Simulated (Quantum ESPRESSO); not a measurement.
# Carriers in LaSb (invented, zincblende type), part 5 of 7

How do electrons and holes move in LaSb (invented, zincblende type)? Find the band edges, their curvature and the transport coefficients against doping.

Quantum ESPRESSO 7.5; DFT PBE, scalar-relativistic, plane waves, GBRV ultrasoft pseudopotentials.

So far, gap on the ground-state mesh (eV): step 2 (a first look on a coarse mesh) 1.28; step 3 (relaxation) 1.33. The relaxed cell has a = 7.279 Å (conventional setting).

## Step 7: Locating the extrema

An extremum need not lie on a mesh point. Small steps around each candidate give slope and curvature, and a Newton step moves towards the true extremum.

bands.in reads:

```
 &control
  verbosity = 'high'
    calculation='bands',
    prefix='x',
    outdir='./tmp',
    pseudo_dir='./pseudo',
 /
 &system
  nbnd = 21
    ibrav=0,
    nat=2,
    ntyp=2,
    ecutwfc=40.0,
    ecutrho=240.0,
    occupations='fixed',
 /
 &electrons
  diago_full_acc = .true.
  diago_thr_init = 1.0d-9
    conv_thr=1.0d-12,
    mixing_beta=0.7,
    electron_maxstep=100,
 /
ATOMIC_SPECIES
 La    138.9055  La.upf
 Sb    121.7600  Sb.upf
CELL_PARAMETERS angstrom
     0.000000000    3.639672518    3.639672518
     3.639672518    0.000000000    3.639672518
     3.639672518    3.639672518    0.000000000
ATOMIC_POSITIONS crystal
 La     0.000000000   0.000000000   0.000000000
 Sb     0.250000000   0.250000000   0.250000000
K_POINTS crystal
 38
   0.062500000  0.437500000 -0.375000000 1
   0.062500000  0.464563294 -0.347936706 1
   0.089563294  0.437500000 -0.347936706 1
   0.089563294  0.464563294 -0.375000000 1
   0.081636639  0.456636639 -0.336726723 1
   0.043363361  0.456636639 -0.375000000 1
   0.081636639  0.475773277 -0.355863361 1
   0.043363361  0.437500000 -0.355863361 1
      [... 30 more points cut here ...]
```

Started as:

```console
OMP_NUM_THREADS=1 mpirun -n 4 pw.x -nk 4 -in bands.in > bands.out
```

The log of the run:

```text
[banner, memory and clock lines left out]
Program PWSCF v.7.5

     Atomic positions and unit cell read from directory:
     ./tmp/x.save/

     Message from routine setup:
     using ibrav=0 with symmetry is DISCOURAGED, use correct ibrav instead

     G-vector sticks info

     bravais-lattice index     =            0
     lattice parameter (alat)  =       9.7269  a.u.
     unit-cell volume          =     650.7490 (a.u.)^3
     number of atoms/cell      =            2
     number of atomic types    =            2
     number of electrons       =        26.00
     number of Kohn-Sham states=           21
     kinetic-energy cutoff     =      40.0000  Ry
     charge density cutoff     =     240.0000  Ry
     Exchange-correlation=  SLA  PW   PBX  PBC
                           (   1   4   3   4   0   0   0)

     celldm(1)=   9.726939  celldm(2)=   0.000000  celldm(3)=   0.000000
     celldm(4)=   0.000000  celldm(5)=   0.000000  celldm(6)=   0.000000

     crystal axes: (cart. coord. in units of alat)
               a(1) = (   0.000000   0.707107   0.707107 )
               a(2) = (   0.707107   0.000000   0.707107 )
               a(3) = (   0.707107   0.707107   0.000000 )

     reciprocal axes: (cart. coord. in units 2 pi/alat)
               b(1) = ( -0.707107  0.707107  0.707107 )
               b(2) = (  0.707107 -0.707107  0.707107 )
               b(3) = (  0.707107  0.707107 -0.707107 )

     PseudoPot. # 1 for La read from file:
     ./pseudo/La.upf
     Pseudo is Ultrasoft + core correction, Zval = 11.0
     Using radial grid of  995 points,  8 beta functions with:
                l(1) =   0
                l(2) =   0
                l(3) =   1
                l(4) =   1
                l(5) =   2
                l(6) =   2
                l(7) =   3
                l(8) =   3
     Q(r) pseudized with  8 coefficients,  rinner =    1.700   1.700   1.700
                                                       1.700   1.700   1.700
                                                       1.700

     PseudoPot. # 2 for Sb read from file:
     ./pseudo/Sb.upf
     Pseudo is Ultrasoft + core correction, Zval = 15.0
     Using radial grid of  891 points,  6 beta functions with:
                l(1) =   0
                l(2) =   0
                l(3) =   1
                l(4) =   1
                l(5) =   2
                l(6) =   2
     Q(r) pseudized with  8 coefficients,  rinner =    1.350   1.350   1.350
                                                       1.350   1.350

     atomic species   valence    mass     pseudopotential
     La               11.00   138.90550     La( 1.00)
     Sb               15.00   121.76000     Sb( 1.00)

     24 Sym. Ops. (no inversion) found

   Cartesian axes

     site n.     atom                  positions (alat units)
         1        La     tau(   1) = (   0.0000000   0.0000000   0.0000000  )
         2        Sb     tau(   2) = (   0.3535534   0.3535534   0.3535534  )

   Crystallographic axes

     site n.     atom                  positions (cryst. coord.)
         1        La     tau(   1) = (  0.0000000  0.0000000  0.0000000  )
         2        Sb     tau(   2) = (  0.2500000  0.2500000  0.2500000  )

     number of k points=    38
                       cart. coord. in units 2pi/alat
        k(    1) = (  -0.0000000  -0.5303301   0.6187184), wk =   0.0526316
        k(    2) = (   0.0382733  -0.5303301   0.6187184), wk =   0.0526316
        k(    3) = (   0.0000000  -0.4920568   0.6187184), wk =   0.0526316
        k(    4) = (  -0.0000000  -0.5303301   0.6569917), wk =   0.0526316
        k(    5) = (   0.0270633  -0.5032668   0.6187184), wk =   0.0526316
        k(    6) = (   0.0270633  -0.5573934   0.6187184), wk =   0.0526316
        [...]

                       cryst. coord.
        k(    1) = (   0.0625000   0.4375000  -0.3750000), wk =   0.0526316
        k(    2) = (   0.0625000   0.4645633  -0.3479367), wk =   0.0526316
        k(    3) = (   0.0895633   0.4375000  -0.3479367), wk =   0.0526316
        k(    4) = (   0.0895633   0.4645633  -0.3750000), wk =   0.0526316
        k(    5) = (   0.0816366   0.4566366  -0.3367267), wk =   0.0526316
        k(    6) = (   0.0433634   0.4566366  -0.3750000), wk =   0.0526316
        [...]

     Dense  grid:    40821 G-vectors     FFT dimensions: (  48,  48,  48)

     Smooth grid:    22219 G-vectors     FFT dimensions: (  40,  40,  40)

     Dynamical RAM for                 wfc:       0.89 MB

     Dynamical RAM for     wfc (w. buffer):       0.89 MB

     Dynamical RAM for           str. fact:       1.25 MB

     Dynamical RAM for           local pot:       0.00 MB

     Dynamical RAM for          nlocal pot:       2.12 MB

     Dynamical RAM for                qrad:       5.97 MB

     Dynamical RAM for          rho,v,vnew:       4.40 MB

     Dynamical RAM for           G-vectors:       2.51 MB

     Dynamical RAM for          h,s,v(r/c):       0.08 MB

     Dynamical RAM for          <psi|beta>:       0.02 MB

     Dynamical RAM for                 psi:       1.78 MB

     Dynamical RAM for                hpsi:       1.78 MB

     Dynamical RAM for                spsi:       1.78 MB

     Dynamical RAM for      wfcinit/wfcrot:       1.79 MB

     Dynamical RAM for           addusdens:      87.05 MB

     Check: negative core charge=   -0.000004

     The potential is recalculated from file :
     ./tmp/x.save/charge-density

     negative rho (up, down):  5.119E-02 0.000E+00
     Starting wfcs are   29 randomized atomic wfcs

     Band Structure Calculation
     Davidson diagonalization with overlap

     Computing kpt #:     1  of    10 on this pool

     Computing kpt #:     2  of    10 on this pool

     Computing kpt #:     3  of    10 on this pool

     Computing kpt #:     4  of    10 on this pool

     Computing kpt #:     5  of    10 on this pool

     Computing kpt #:     6  of    10 on this pool

     Computing kpt #:     7  of    10 on this pool

     Computing kpt #:     8  of    10 on this pool

     Computing kpt #:     9  of    10 on this pool

     Computing kpt #:    10  of    10 on this pool

     ethr =  1.00E-09,  avg # of iterations = 37.3

     End of band structure calculation

          k =-0.0000-0.5303 0.6187 (  2789 PWs)   bands (ev):

   -27.0853 -21.4188 -21.4187 -21.4134 -21.4037 -21.4032 -10.8170 -10.7455
   -10.7319  -1.6859   4.0890   5.1897   5.4593   6.8803   7.7305   7.7882
     7.8550   7.8788   7.9476   7.9989   8.0196

          k = 0.0383-0.5303 0.6187 (  2786 PWs)   bands (ev):

   -27.0853 -21.4189 -21.4187 -21.4134 -21.4037 -21.4032 -10.8166 -10.7451
   -10.7317  -1.6892   4.0897   5.1826   5.4496   6.8943   7.7284   7.7895
     7.8553   7.8793   7.9474   7.9982   8.0199

          k = 0.0000-0.4921 0.6187 (  2785 PWs)   bands (ev):

   -27.0853 -21.4189 -21.4187 -21.4133 -21.4037 -21.4033 -10.8148 -10.7476
   -10.7317  -1.6873   4.1718   5.0618   5.4630   6.8790   7.7287   7.7875
     7.8522   7.8836   7.9446   8.0003   8.0250

          k =-0.0000-0.5303 0.6570 (  2795 PWs)   bands (ev):

   -27.0853 -21.4188 -21.4187 -21.4134 -21.4037 -21.4032 -10.8180 -10.7434
   -10.7339  -1.6837   4.0628   5.1973   5.5063   6.8811   7.7138   7.7952
     7.8525   7.8781   7.9491   8.0017   8.0148

     [... levels at further points cut ...]
          k = 0.6187-0.0271 0.0271 (  2783 PWs)   bands (ev):

   -27.0854 -21.4187 -21.4187 -21.4138 -21.4038 -21.4032 -10.8198 -10.7342
   -10.7335  -1.7040   3.8795   5.4570   5.4634   6.9071   7.7346   7.8123
     7.8630   7.8639   7.9593   7.9964   7.9978

     XML data file, pseudopotentials, collected wavefunctions
```

The job ended after 6.8 s (4 MPI ranks of AMD EPYC 7R13 (Zen 3), shared host; peak memory 0.15 GiB; 27 s of CPU time).

## Step 8: Locating the extrema

bands.in, as its differences from that of step 7:

```diff
@@ -35,10 +35,10 @@
  38
-   0.062500000  0.437500000 -0.375000000 1
-   0.062500000  0.464563294 -0.347936706 1
-   0.089563294  0.437500000 -0.347936706 1
-   0.089563294  0.464563294 -0.375000000 1
-   0.081636639  0.456636639 -0.336726723 1
-   0.043363361  0.456636639 -0.375000000 1
-   0.081636639  0.475773277 -0.355863361 1
-   0.043363361  0.437500000 -0.355863361 1
+   0.114531161  0.461720918 -0.347189757 1
+   0.114531161  0.470742016 -0.338168659 1
+   0.123552259  0.461720918 -0.338168659 1
+   0.123552259  0.470742016 -0.347189757 1
+   0.120910040  0.468099797 -0.334431998 1
+   0.108152281  0.468099797 -0.347189757 1
+   0.120910040  0.474478677 -0.340810878 1
+   0.108152281  0.461720918 -0.340810878 1
       [... 30 more points cut here ...]
```

The log of the run:

```text
[banner, memory and clock lines left out]
Program PWSCF v.7.5

     Atomic positions and unit cell read from directory:
     ./tmp/x.save/

     Message from routine setup:
     using ibrav=0 with symmetry is DISCOURAGED, use correct ibrav instead

     G-vector sticks info

     bravais-lattice index     =            0
     lattice parameter (alat)  =       9.7269  a.u.
     unit-cell volume          =     650.7490 (a.u.)^3
     number of atoms/cell      =            2
     number of atomic types    =            2
     number of electrons       =        26.00
[...]
7.8502   7.8830   7.9458   8.0032   8.0209

          k =-0.0000-0.4782 0.6530 (  2785 PWs)   bands (ev):

[...]
7.8494   7.8843   7.9449   8.0038   8.0227

          k = 0.0000-0.4910 0.6657 (  2789 PWs)   bands (ev):

[...]
7.8495   7.8828   7.9461   8.0044   8.0194

     [... levels at further points cut ...]
          k = 0.5646-0.0090 0.0090 (  2790 PWs)   bands (ev):

   -27.0856 -21.4188 -21.4188 -21.4142 -21.4037 -21.4032 -10.8127 -10.7314
   -10.7313  -1.7376   3.8872   5.3915   5.3922   6.9007   7.7577   7.8151
     7.8692   7.8693   7.9594   7.9940   7.9942

     XML data file, pseudopotentials, collected wavefunctions
```

Wall time 7.1 s (4 MPI ranks); peak memory 0.15 GiB.

[end of part 5 of 7]

[Launcher and loader lines and one remark on files are left out of these logs.]

[Logs are printed without paths, hosts, clocks, repeated set-up lines and the standing remarks that a program may print on its own settings, such as how far it seeks lower states.]

[Hosts, paths, dates, database ids (printed as entryN), source tags and the programs' standing remarks are cut or masked in the printed files.]
